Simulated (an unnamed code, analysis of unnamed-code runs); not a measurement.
**RbVF3 (Pm-3m): does an added electron stay on V?**

Aim: the energy barrier that a trapped electron meets when it moves from one V atom to another one nearby in RbVF3 (Pm-3m). The model is a cell of 80 host atoms.

Program: the unnamed code. Level of theory: plane-wave PAW DFT, PBEsol+U; relaxation of all atoms of a supercell at fixed charge in a uniform background; PAW set soft_1. Results are calculated unless marked as measured.

### Step 1. The starting structure

The cell holds 80 atoms: 16 Rb, 16 V and 48 F. Its edges and angles: a = 11.857 Å, b = 11.857 Å, c = 11.857 Å, α = 60.0°, β = 60.0°, γ = 60.0°. It derives from RbVF3 (space group Pm-3m). Nearest the centre at fractional (0.500, 0.500, 0.250): F69 at 0.00 Å, V63 at 2.10 Å, V4 at 2.10 Å, F65 at 2.96 Å, F66 at 2.96 Å, F67 at 2.96 Å, F68 at 2.96 Å, F28 at 2.96 Å.

Hubbard terms: V d 4.5 eV. They were chosen, not fitted, to curb self-interaction in the shells named, the trial site's among them. The two sites are V63 and V4. The cell's shortest repeat is 11.9 Å. The host's moments were started ferromagnetic, high spin; both sites carry the same spin direction.

### Step 2. The cell without the carrier

The neutral cell is relaxed first, from small random displacements, so that bond lengths and moments with the carrier can be set beside those of a relaxed cell without it.

neutral.relax/input.yaml

```yaml
crystal:
  lattice:
    - [0.0, 8.38381871, 8.38381871]
    - [8.38381871, 0.0, 8.38381871]
    - [8.38381871, 8.38381871, 0.0]
  atoms:
    - { symbol: Rb, position: [0.0, 0.0, 0.0] }
    - { symbol: Rb, position: [0.25, 0.25, 0.25] }
    - { symbol: V, position: [0.125, 0.125, 0.125], spin: 3.0 }
    - { symbol: V, position: [0.375, 0.375, 0.375], spin: 3.0 }
    - { symbol: F, position: [0.0, 0.25, 0.25] }
    - { symbol: F, position: [0.25, 0.0, 0.0] }
    - { symbol: F, position: [0.0, 0.25, 0.0] }
    - { symbol: F, position: [0.25, 0.0, 0.25] }
    - { symbol: F, position: [0.0, 0.0, 0.25] }
    - { symbol: F, position: [0.25, 0.25, 0.0] }
    - { symbol: Rb, position: [0.0, 0.0, 0.5] }
    - { symbol: Rb, position: [0.25, 0.25, 0.75] }
    - { symbol: V, position: [0.125, 0.125, 0.625], spin: 3.0 }
    - { symbol: V, position: [0.375, 0.375, 0.875], spin: 3.0 }
    - { symbol: F, position: [0.0, 0.25, 0.75] }
    - { symbol: F, position: [0.25, 0.0, 0.5] }
    - { symbol: F, position: [0.0, 0.25, 0.5] }
    - { symbol: F, position: [0.25, 0.0, 0.75] }
    - { symbol: F, position: [0.0, 0.0, 0.75] }
    - { symbol: F, position: [0.25, 0.25, 0.5] }
    - { symbol: Rb, position: [0.0, 0.5, 0.0] }
    - { symbol: Rb, position: [0.25, 0.75, 0.25] }
    - { symbol: V, position: [0.125, 0.625, 0.125], spin: 3.0 }
    - { symbol: V, position: [0.375, 0.875, 0.375], spin: 3.0 }
    - { symbol: F, position: [0.0, 0.75, 0.25] }
    - { symbol: F, position: [0.25, 0.5, 0.0] }
    - { symbol: F, position: [0.0, 0.75, 0.0] }
    - { symbol: F, position: [0.25, 0.5, 0.25] }
    - { symbol: F, position: [0.0, 0.5, 0.25] }
    - { symbol: F, position: [0.25, 0.75, 0.0] }
    - { symbol: Rb, position: [0.0, 0.5, 0.5] }
    - { symbol: Rb, position: [0.25, 0.75, 0.75] }
    - { symbol: V, position: [0.125, 0.625, 0.625], spin: 3.0 }
    - { symbol: V, position: [0.375, 0.875, 0.875], spin: 3.0 }
    - { symbol: F, position: [0.0, 0.75, 0.75] }
    - { symbol: F, position: [0.25, 0.5, 0.5] }
    - { symbol: F, position: [0.0, 0.75, 0.5] }
    - { symbol: F, position: [0.25, 0.5, 0.75] }
    - { symbol: F, position: [0.0, 0.5, 0.75] }
    - { symbol: F, position: [0.25, 0.75, 0.5] }
    - { symbol: Rb, position: [0.5, 0.0, 0.0] }
    - { symbol: Rb, position: [0.75, 0.25, 0.25] }
    - { symbol: V, position: [0.625, 0.125, 0.125], spin: 3.0 }
    - { symbol: V, position: [0.875, 0.375, 0.375], spin: 3.0 }
    - { symbol: F, position: [0.5, 0.25, 0.25] }
    - { symbol: F, position: [0.75, 0.0, 0.0] }
    - { symbol: F, position: [0.5, 0.25, 0.0] }
    - { symbol: F, position: [0.75, 0.0, 0.25] }
    - { symbol: F, position: [0.5, 0.0, 0.25] }
    - { symbol: F, position: [0.75, 0.25, 0.0] }
    - { symbol: Rb, position: [0.5, 0.0, 0.5] }
    - { symbol: Rb, position: [0.75, 0.25, 0.75] }
    - { symbol: V, position: [0.625, 0.125, 0.625], spin: 3.0 }
    - { symbol: V, position: [0.875, 0.375, 0.875], spin: 3.0 }
    - { symbol: F, position: [0.5, 0.25, 0.75] }
    - { symbol: F, position: [0.75, 0.0, 0.5] }
    - { symbol: F, position: [0.5, 0.25, 0.5] }
    - { symbol: F, position: [0.75, 0.0, 0.75] }
    - { symbol: F, position: [0.5, 0.0, 0.75] }
    - { symbol: F, position: [0.75, 0.25, 0.5] }
    - { symbol: Rb, position: [0.5, 0.5, 0.0] }
    - { symbol: Rb, position: [0.75, 0.75, 0.25] }
    - { symbol: V, position: [0.625, 0.625, 0.125], spin: 3.0 }
    - { symbol: V, position: [0.875, 0.875, 0.375], spin: 3.0 }
    - { symbol: F, position: [0.5, 0.75, 0.25] }
    - { symbol: F, position: [0.75, 0.5, 0.0] }
    - { symbol: F, position: [0.5, 0.75, 0.0] }
    - { symbol: F, position: [0.75, 0.5, 0.25] }
    - { symbol: F, position: [0.5, 0.5, 0.25] }
    - { symbol: F, position: [0.75, 0.75, 0.0] }
    - { symbol: Rb, position: [0.5, 0.5, 0.5] }
    - { symbol: Rb, position: [0.75, 0.75, 0.75] }
    - { symbol: V, position: [0.625, 0.625, 0.625], spin: 3.0 }
    - { symbol: V, position: [0.875, 0.875, 0.875], spin: 3.0 }
    - { symbol: F, position: [0.5, 0.75, 0.75] }
    - { symbol: F, position: [0.75, 0.5, 0.5] }
    - { symbol: F, position: [0.5, 0.75, 0.5] }
    - { symbol: F, position: [0.75, 0.5, 0.75] }
    - { symbol: F, position: [0.5, 0.5, 0.75] }
    - { symbol: F, position: [0.75, 0.75, 0.5] }
basis:
  ecutwfc: 420
  xc_grid: 2
hamiltonian:
  xc: pbesol
  hubbard:
    sites: [{ species: V, l: d, u_eff: 4.5 }]
    projectors: ortho-atomic
  pseudopotentials: { kind: paw, paw: { folder: soft_1 }, xc_functional: pbe }
kpoints:
  mp_grid: { grid: [1, 1, 1] }
magnetization:
  spin_polarized: true
  initial_magnetization: 48
  spin_locking: { lock_magnetization: hard }
scf:
  occupations: { method: fermi_dirac, width: 0.01 }
  max_iter: 120
  lower_state_search: "off"
output:
  forces: true
relax:
  f_tol: 0.02
  max_steps: 70
  random_displacement: { amplitude: 0.04, seed: 1943 }
checkpoint:
  write: "../neutral.relax.run"
  compress: false
  write_wavefunctions: true
  write_every: 100000
```

The run is started by

```console
$ dft run input.yaml --threads 4 --pin off --max-ram 17899MiB --backend cpu --events-out ev --progress --plain --runs-dir out
```

Numbers of over 12 decimals in the logs are rounded to 6 here.

What it wrote:

```text
[... repeated set-up lines and file paths are left out, and long positions are rounded to six places ...]
Engine: dft, x86_64-unknown-linux-gnu
Pseudopotentials: kind: paw
Pseudopotential: Rb, paw, valence charge 9, recommended cutoff 420 eV (normal), soft_1/Rb.paw
Pseudopotential: V, paw, valence charge 13, recommended cutoff 420 eV (normal), soft_1/V.paw
Pseudopotential: F, paw, valence charge 7, recommended cutoff 420 eV (normal), soft_1/F.paw
Functional definition: PBEsol
  exchange = pbesol_x
  correlation = pbesol_c
Crystal: 80 atoms, lattice volume = 1178.571 Å³
Basis set: ecut = 420 eV, 23049 PW (Γ), exchange–correlation on 160×160×160 points (8 copies of the dense FFT grid, shifted against one another)
Bands: 448, of which v1, the nominal top of the filled ones, is band 344 counted from 1 (343 counted from 0)
Symmetry: 1 space group operations
k-points: 1
Non-local potential: Rb, projectors of the file, l = 0: 3, l = 1: 2, l = 2: 2
Non-local potential: V, projectors of the file, l = 0: 3, l = 1: 2, l = 2: 3, l = 3: 1
Non-local potential: F, projectors of the file, l = 0: 2, l = 1: 2, l = 2: 1
PAW form: soft (Blöchl's): semilocal exchange-correlation on the pseudo side does not see the compensation charge
PAW frozen core: Rb, regenerated for the run's functional, and the local potential with it (the file was generated under x = pbe(κ = 0.804, μ = 0.219515), c = pbe(β = 0.066725))
PAW frozen core: V, regenerated for the run's functional, and the local potential with it (the file was generated under x = pbe(κ = 0.804, μ = 0.219515), c = pbe(β = 0.066725))
[...]
atom  61  Rb     0.00059099     0.00060462    -0.00163286
  [... 1 atom left out ...]
  atom  63  V     -0.00051757    -0.00045321    -0.00382886
  [... 5 atoms left out ...]
  atom  69  F     -0.00289197     0.00499868     0.00481675
  [... 1 atom left out ...]
  atom  71  Rb     0.00327561    -0.00435662     0.00588432
  [... 9 atoms left out ...]
  max |Σ_I F_I| component: 1.14e-4 eV/Å
--- Band table (eV) ---
  k-point 0 ↑: bands = ["-56.2477", "-56.2473", "-56.2468", "-56.2467", [... 440 left out ...] "14.6643", "15.6820", "15.6823", "15.6831"]
  k-point 0 ↓: bands = ["-53.5980", "-53.5976", "-53.5971", "-53.5970", [... 440 left out ...] "14.9786", "15.9435", "15.9439", "15.9445"]
Occupation matrices written to <dir>
--- Relaxed structure (4 steps of the walk, 4 accepted, 0 SCFs on fresh bases) ---
  F+E_penalty+E_count = -136112.99588983 eV   max|allowed force component| = 9.950e-3 eV/Å
  atoms:
    - { symbol: Rb, position: [0.000318, -2.5879683452363498e-5, -0.000435] }
    - { symbol: Rb, position: [0.250391, 0.249915, 0.249507] }
    [... 1 atom left out ...]
    - { symbol: V, position: [0.375263, 0.374994, 0.374768] }
[...]
- { symbol: Rb, position: [0.250374, 0.749981, 0.249705] }
[...]
- { symbol: F, position: [0.250123, 0.499897, 0.249931] }
[...]
- { symbol: F, position: [0.250221, 0.499593, 0.500218] }
[...]
- { symbol: Rb, position: [0.750011, 0.250055, 0.250073] }
    [... 14 atoms left out ...]
    - { symbol: F, position: [0.500610, 0.250065, 0.499428] }
    [... 3 atoms left out ...]
    - { symbol: Rb, position: [0.500361, 0.500053, -0.000217] }
    [... 1 atom left out ...]
    - { symbol: V, position: [0.625225, 0.625055, 0.124810] }
    [... 5 atoms left out ...]
    - { symbol: F, position: [0.499835, 0.500387, 0.249824] }
    [... 1 atom left out ...]
    - { symbol: Rb, position: [0.500267, 0.499694, 0.500041] }
    [... 9 atoms left out ...]
[key lines of the parts left out:]
SCF converged after 6 iterations
Magnetization: 48.0000 μB (368.0000 up, 320.0000 down)
Free energy (F): -136112.995890 eV
Fermi energy:    8.642108 (↑ 8.642108, ↓ 7.055360) eV
```

The job ended after 3 min (4 threads of AMD EPYC 7R43, shared host; peak memory 3.2 GiB; 11 min of CPU time).

The largest displacement from an ideal site is 0.008 Å.

(Continued in part 2 of 2.)

[Logs are printed without paths, hosts, clocks, repeated set-up lines and the standing remarks that a program may print on its own settings, such as how far it seeks lower states.]

[Hosts, paths, dates, database ids (printed as entryN), source tags and the programs' standing remarks are cut or masked in the printed files.]
